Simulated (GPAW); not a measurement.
# 1T-HgI2 monolayer: simulated STM images

Wanted: filled- and empty-state images of 1T-HgI2 monolayer, with its work function.

Calculated with GPAW 26.7.0; GPAW, PAW setups; layer in a repeated cell with vacuum, relaxation of atoms and in-plane cell, in the first sound run; inputs show where later runs differ.

## Step 1: Set-up

The cell holds 3 atoms: 2 I and 1 Hg. Cell: a = 3.708 Å, b = 3.708 Å, c = 21.171 Å, α = 90.0°, β = 90.0°, γ = 120.0°. Vacuum lies along c.

## Step 2: Relaxation

Forces are removed first; all later runs use this geometry.

Contents of run.py:

```python
import json
import numpy as np
from ase import Atoms
from ase.filters import FrechetCellFilter
from ase.optimize import BFGS
from gpaw import GPAW, PW

slab = Atoms(
    ['I', 'Hg', 'I'],
    positions=[
        [1.85398, 1.07040, 9.00000],
        [0.00000, 0.00000, 10.58553],
        [-0.00000, 2.14079, 12.17105]],
    cell=[[3.70796, 0.0, 0.0], [-1.85398, 3.21119, 0.0], [0.0, 0.0, 21.1711]],
    pbc=[True, True, True])

slab.calc = GPAW(mode=PW(600), xc='PBE', kpts={'size': (9, 9, 1), 'gamma': True},
                 occupations={'name': 'fermi-dirac', 'width': 0.05}, nbands='160%',
                 convergence={'density': 1e-05}, maxiter=200,
                 symmetry={'tolerance': 1e-3}, txt='slab.txt')
result = {}
# The in-plane cell is free; stress needs a cell that repeats along all three vectors
path = []
opt = BFGS(FrechetCellFilter(slab, mask=[1, 1, 0, 0, 0, 1]), maxstep=0.2)
opt.attach(lambda: path.append((slab.get_potential_energy(), slab.positions.tolist(), slab.get_forces().tolist())))
result['relaxed'] = bool(opt.run(fmax=0.02, steps=45))
result['path'] = path
result['cell'] = slab.cell.tolist()
print('in-plane lattice', slab.cell.cellpar().round(4)[[0, 1, 5]])
energy = slab.get_potential_energy()
fermi = slab.calc.get_fermi_level()
v = slab.calc.get_electrostatic_potential().mean((0, 1)) - fermi
n = slab.calc.get_pseudo_density().mean((0, 1))
L = slab.cell[2, 2]
z = np.arange(len(v)) * L / len(v)
low, high = slab.positions[:, 2].min(), slab.positions[:, 2].max()
below, above = np.interp([low - 6.8, high + 6.8], z, v)
slopes = [np.interp(x, z, np.gradient(v, z)) for x in (low - 6.8, high + 6.8)]
eps = np.array([[slab.calc.get_eigenvalues(k, s) for k in range(len(slab.calc.get_ibz_k_points()))]
                for s in range(slab.calc.get_number_of_spins())]) - fermi
top, bottom = eps[eps < 0].max(), eps[eps > 0].min()
dipole = slab.get_dipole_moment()[2]
print(f'energy {energy:.4f} eV, Fermi level {fermi:.4f} eV, dipole {dipole:.5f} e A')
print(f'potential 6.8 A off the faces, from the Fermi level: lower {below:.4f} eV, upper {above:.4f} eV')
print(f'slope of the potential there: lower {slopes[0]:.5f}, upper {slopes[1]:.5f} eV/A')
print(f'nearest levels on the mesh: {top:.4f} and {bottom:.4f} eV')
print('magnetic moment', round(slab.get_magnetic_moment(), 3))
result.update(energy=energy, fermi=fermi, dipole=dipole, below=below, above=above, slopes=slopes, edges=[top, bottom],
              z=z.tolist(), v=v.tolist(), n=n.tolist(), positions=slab.positions.tolist(),
              forces=slab.get_forces(apply_constraint=False).tolist(), moments=slab.get_magnetic_moments().tolist())
json.dump(result, open('result.json', 'w'))
```

Launch:

```sh
> OMP_NUM_THREADS=1 OPENBLAS_NUM_THREADS=1 python run.py
```

The program printed:

```text
Step          Energy          fmax
BFGS:    0       -1.664782        6.000328
BFGS:    1       -3.049431        4.035442
BFGS:    2       -4.360589        1.525051
BFGS:    3       -4.595676        0.671825
BFGS:    4       -4.642036        0.280200
BFGS:    5       -4.648404        0.265202
BFGS:    6       -4.653676        0.295229
BFGS:    7       -4.665241        0.304007
BFGS:    8       -4.680239        0.244780
BFGS:    9       -4.692321        0.115723
BFGS:   10       -4.695729        0.040492
BFGS:   11       -4.696014        0.005642
in-plane lattice [  4.3884   4.3884 120.    ]
energy -4.6960 eV, Fermi level -2.6279 eV, dipole -0.00045 e A
potential 6.8 A off the faces, from the Fermi level: lower 5.4552 eV, upper 5.4565 eV
slope of the potential there: lower -0.00035, upper -0.00029 eV/A
nearest levels on the mesh: -0.7877 and 0.7751 eV
magnetic moment 0.0
```

Run time: 11 min. Hardware: 1 thread of Arm Neoverse V2, shared host; peak memory 0.58 GiB.

This step gave:

```yaml
dipole_along_the_normal: -4.52e-4 e·Å
levels_nearest_the_fermi_level_on_the_mesh: -0.7877, 0.7751 eV from the Fermi level
```

Table of electrostatic potential energy of an electron (without an applied field's), less the Fermi level, planar mean by z:

```tsv
z (Å)	electrostatic potential energy of an electron (without an applied field's), less the Fermi level, planar mean (eV)
0.0	5.46
0.5	5.46
1.0	5.46
1.5	5.46
2.0	5.46
2.5	5.46
3.0	5.45
3.5	5.45
4.0	5.45
4.5	5.45
5.0	5.45
5.5	5.45
6.0	5.44
6.5	5.40
7.0	5.24
7.5	4.53
8.0	1.58
8.5	-7.25
9.0	-11.2
9.5	-2.76
10.0	-2.66
10.5	-8.49
11.0	-4.76
11.5	-1.47
12.0	-8.33
12.5	-10.6
13.0	-0.658
13.5	3.94
14.0	5.10
14.5	5.38
15.0	5.44
15.5	5.45
16.0	5.46
16.5	5.46
17.0	5.46
17.5	5.46
18.0	5.46
18.5	5.46
19.0	5.46
19.5	5.46
20.0	5.46
20.5	5.46
21.0	5.46
```

Table of pseudo valence density, planar mean by z:

```tsv
z (Å)	pseudo valence density, planar mean (e/Å³)
5.0	2.9e-5
5.5	1.3e-4
6.0	5.4e-4
6.5	0.00237
7.0	0.0104
7.5	0.0440
8.0	0.150
8.5	0.208
9.0	0.152
9.5	0.273
10.0	0.384
10.5	1.08
11.0	0.589
11.5	0.270
12.0	0.229
12.5	0.151
13.0	0.198
13.5	0.0696
14.0	0.0172
14.5	0.00392
15.0	8.9e-4
15.5	2.1e-4
16.0	4.9e-5
```

The relaxation lowered the energy of the cell by 3.03 eV (energies extrapolated to zero smearing; the optimiser's log prints free energies). The largest force left on a free atom is 0.0016 eV/Å.

## Step 3: Plane waves, PBE

With the geometry fixed, the planar mean of the potential gives the vacuum level on each side.

This step: GPAW, PAW setups; slab in vacuum (GPAW 26.7.0).

The cell differs from the one that the last finished run ended in (c 21.171 → 21.480 Å).

Contents of run.py:

```python
import json
import numpy as np
from ase import Atoms
from ase.dft.stm import STM
from gpaw import GPAW, PW

slab = Atoms(
    ['I', 'Hg', 'I'],
    positions=[
        [2.19421, 1.26683, 9.00000],
        [-0.00000, -0.00000, 10.73992],
        [-0.00000, 2.53365, 12.47983]],
    cell=[[4.38842, -0.0, 0.0], [-2.19421, 3.80049, 0.0], [0.0, 0.0, 21.4798]],
    pbc=[True, True, False])

slab.calc = GPAW(mode=PW(400), xc='PBE', kpts={'size': (9, 9, 1), 'gamma': True},
                 occupations={'name': 'fermi-dirac', 'width': 0.05}, nbands='160%',
                 convergence={'density': 1e-05}, maxiter=200,
                 poissonsolver={'dipolelayer': 'xy'},
                 symmetry={'tolerance': 1e-3}, txt='slab.txt')
result = {}
energy = slab.get_potential_energy()
fermi = slab.calc.get_fermi_level()
v = slab.calc.get_electrostatic_potential().mean((0, 1)) - fermi
n = slab.calc.get_pseudo_density().mean((0, 1))
L = slab.cell[2, 2]
z = np.arange(len(v)) * L / len(v)
low, high = slab.positions[:, 2].min(), slab.positions[:, 2].max()
below, above = np.interp([low - 6.8, high + 6.8], z, v)
slopes = [np.interp(x, z, np.gradient(v, z)) for x in (low - 6.8, high + 6.8)]
eps = np.array([[slab.calc.get_eigenvalues(k, s) for k in range(len(slab.calc.get_ibz_k_points()))]
                for s in range(slab.calc.get_number_of_spins())]) - fermi
top, bottom = eps[eps < 0].max(), eps[eps > 0].min()
dipole = slab.get_dipole_moment()[2]
print(f'energy {energy:.4f} eV, Fermi level {fermi:.4f} eV, dipole {dipole:.5f} e A')
print(f'potential 6.8 A off the faces, from the Fermi level: lower {below:.4f} eV, upper {above:.4f} eV')
print(f'slope of the potential there: lower {slopes[0]:.5f}, upper {slopes[1]:.5f} eV/A')
print(f'nearest levels on the mesh: {top:.4f} and {bottom:.4f} eV')
print('magnetic moment', round(slab.get_magnetic_moment(), 3))
result.update(energy=energy, fermi=fermi, dipole=dipole, below=below, above=above, slopes=slopes, edges=[top, bottom],
              z=z.tolist(), v=v.tolist(), n=n.tolist(), positions=slab.positions.tolist(),
              forces=slab.get_forces(apply_constraint=False).tolist(), moments=slab.get_magnetic_moments().tolist())

# Images need the states of the whole zone, up to time reversal
slab.calc = slab.calc.fixed_density(symmetry={'point_group': False}, txt='states.txt', nbands='220%',
                                    convergence={'bands': 'CBM+0.8'})
stm = STM(slab)
result['stm'] = []
for bias in [-0.5, 0.5]:
    height = high + 3.0
    current = stm.get_averaged_current(bias, height)
    x, y, h = stm.scan(bias, current)
    i, f = divmod(height / L * stm.ldos.shape[2], 1)
    I = abs((1 - f) * stm.ldos[:, :, int(i)] + f * stm.ldos[:, :, int(i) + 1])
    print(f'bias {bias} V: mean current at 3.0 A {current:.4e}, corrugation {np.ptp(h):.4f} A')
    result['stm'].append(dict(bias=bias, current=current, h=(h - high).tolist(), I=I.tolist()))
json.dump(result, open('result.json', 'w'))
```

The program printed:

```text
energy -4.6397 eV, Fermi level -2.6701 eV, dipole 0.00057 e A
potential 6.8 A off the faces, from the Fermi level: lower 5.4598 eV, upper 5.4551 eV
slope of the potential there: lower -0.00005, upper 0.00005 eV/A
nearest levels on the mesh: -0.7864 and 0.7739 eV
magnetic moment 0.0
bias -0.5 V: mean current at 3.0 A 0.0000e+00, corrugation 0.0000 A
bias 0.5 V: mean current at 3.0 A 0.0000e+00, corrugation 0.0000 A
```

It took 3.3 min on 1 thread; peak memory 0.51 GiB.

This step gave:

```yaml
dipole_along_the_normal: 5.74e-4 e·Å
levels_nearest_the_fermi_level_on_the_mesh: -0.7864, 0.7739 eV from the Fermi level
upper_work_function: 5.455 eV
lower_work_function: 5.460 eV
upper_ionisation_energy: 6.242 eV
```

The electrostatic potential energy of an electron (without an applied field's), less the Fermi level, planar mean by z:

```tsv
z (Å)	electrostatic potential energy of an electron (without an applied field's), less the Fermi level, planar mean (eV)
0.0	5.46
0.5	5.46
1.0	5.46
1.5	5.46
2.0	5.46
2.5	5.46
3.0	5.46
3.5	5.46
4.0	5.46
4.5	5.46
5.0	5.46
5.5	5.46
6.0	5.45
6.5	5.43
7.0	5.32
7.5	4.87
8.0	2.93
8.5	-3.86
9.0	-12.1
9.5	-5.03
10.0	-1.52
10.5	-7.09
11.0	-6.84
11.5	-1.44
12.0	-5.38
12.5	-12.0
13.0	-3.44
13.5	3.07
14.0	4.90
14.5	5.33
15.0	5.43
15.5	5.45
16.0	5.45
16.5	5.45
17.0	5.45
17.5	5.46
18.0	5.46
18.5	5.46
19.0	5.46
19.5	5.46
20.0	5.46
20.5	5.46
21.0	5.46
```

The pseudo valence density, planar mean by z:

```tsv
z (Å)	pseudo valence density, planar mean (e/Å³)
0.00	0
0.64	0
1.07	0
1.72	0
2.36	0
2.79	0
3.44	1.3e-6
4.08	0
4.51	3.1e-6
5.16	3.0e-5
5.80	1.9e-4
6.23	6.7e-4
6.87	0.00444
7.52	0.0292
7.95	0.0930
8.59	0.225
9.24	0.189
9.67	0.274
10.31	0.550
10.95	0.936
11.60	0.271
12.03	0.266
12.67	0.155
13.32	0.152
13.75	0.0531
14.39	0.00835
15.04	0.00126
15.47	3.6e-4
16.11	5.2e-5
16.75	9.4e-6
17.18	3.5e-6
17.83	0
18.47	0
18.90	0
19.55	0
20.19	0
20.62	0
21.27	0
```

The layer is gapped, so the Fermi level lies somewhere inside the gap, set by smearing and numerics, and these work functions are no property of the material; the band edges below the vacuum level are. The potential is flat to 5.4e-5 eV/Å where it is read, so the vacuum is wide enough. At -0.5 and 0.5 V the search found no usable constant-current contour near the set height, since the window lies inside the gap and carries no current, so the printed corrugation is no image; it is left out.

## Step 4: A changed run

One more run, with changed settings.

Edit run.py of step 3 so:

```diff
@@ -3,3 +3,2 @@
 from ase import Atoms
-from ase.dft.stm import STM
 from gpaw import GPAW, PW
@@ -13,3 +12,3 @@
     cell=[[4.38842, -0.0, 0.0], [-2.19421, 3.80049, 0.0], [0.0, 0.0, 21.4798]],
-    pbc=[True, True, False])
+    pbc=[True, True, True])
 
@@ -17,3 +16,3 @@
                  occupations={'name': 'fermi-dirac', 'width': 0.05}, nbands='160%',
-                 convergence={'density': 1e-05}, maxiter=200,
+                 convergence={'density': 1e-05}, maxiter=100,
                  poissonsolver={'dipolelayer': 'xy'},
@@ -42,16 +41,2 @@
               forces=slab.get_forces(apply_constraint=False).tolist(), moments=slab.get_magnetic_moments().tolist())
-
-# Images need the states of the whole zone, up to time reversal
-slab.calc = slab.calc.fixed_density(symmetry={'point_group': False}, txt='states.txt', nbands='220%',
-                                    convergence={'bands': 'CBM+0.8'})
-stm = STM(slab)
-result['stm'] = []
-for bias in [-0.5, 0.5]:
-    height = high + 3.0
-    current = stm.get_averaged_current(bias, height)
-    x, y, h = stm.scan(bias, current)
-    i, f = divmod(height / L * stm.ldos.shape[2], 1)
-    I = abs((1 - f) * stm.ldos[:, :, int(i)] + f * stm.ldos[:, :, int(i) + 1])
-    print(f'bias {bias} V: mean current at 3.0 A {current:.4e}, corrugation {np.ptp(h):.4f} A')
-    result['stm'].append(dict(bias=bias, current=current, h=(h - high).tolist(), I=I.tolist()))
 json.dump(result, open('result.json', 'w'))
```

The program printed:

```text
AssertionError
```

Wall time 0.67 s (1 thread); peak memory 0.16 GiB.

The input was rejected at the start.

The fault put into the input: a dipole layer in a cell that repeats along the normal (pbc_z = true).

## Step 5: What came out

```json
{
 "work function, both faces (Fermi level placed in the gap by the smearing)": "5.46 eV",
 "ionisation energy from the upper face (highest filled level on the mesh)": "6.24 eV",
 "electron affinity from the upper face (lowest empty Kohn-Sham level on the mesh)": "4.68 eV",
 "dipole along the normal": "5.7e-4 e Å, near the numerical noise"
}
```

**Reading.** With plane waves and PBE the ionisation energy from the upper face is 6.24 eV and the Kohn-Sham electron affinity 4.68 eV. The levels nearest the Fermi level on the mesh lie 1.56 eV apart, so the slab is gapped there: the smearing puts the Fermi level inside the gap, and from either face the ionisation energy is the work function plus 0.79 eV. Both are Kohn-Sham levels on the mesh, and semilocal gaps are too small, so the affinity tends to come out too large and the ionisation energy too small. The starting lattice was a guess from atomic radii; the relaxation moved it by 18 %. With elements this heavy, spin-orbit coupling can move band edges by tenths of an eV. The small printed dipole stands for a step of -6.2 meV from the lower to the upper face, and the probes find -4.7 meV; values this small are near the numerical noise of both. The layer's cell and atoms come from the relaxation; spin-orbit coupling and temperature are left out.

[Logs are printed without paths, hosts, clocks, repeated set-up lines and the standing remarks that a program may print on its own settings, such as how far it seeks lower states.]

[Hosts, paths, dates, database ids (printed as entryN), source tags and the programs' standing remarks are cut or masked in the printed files.]
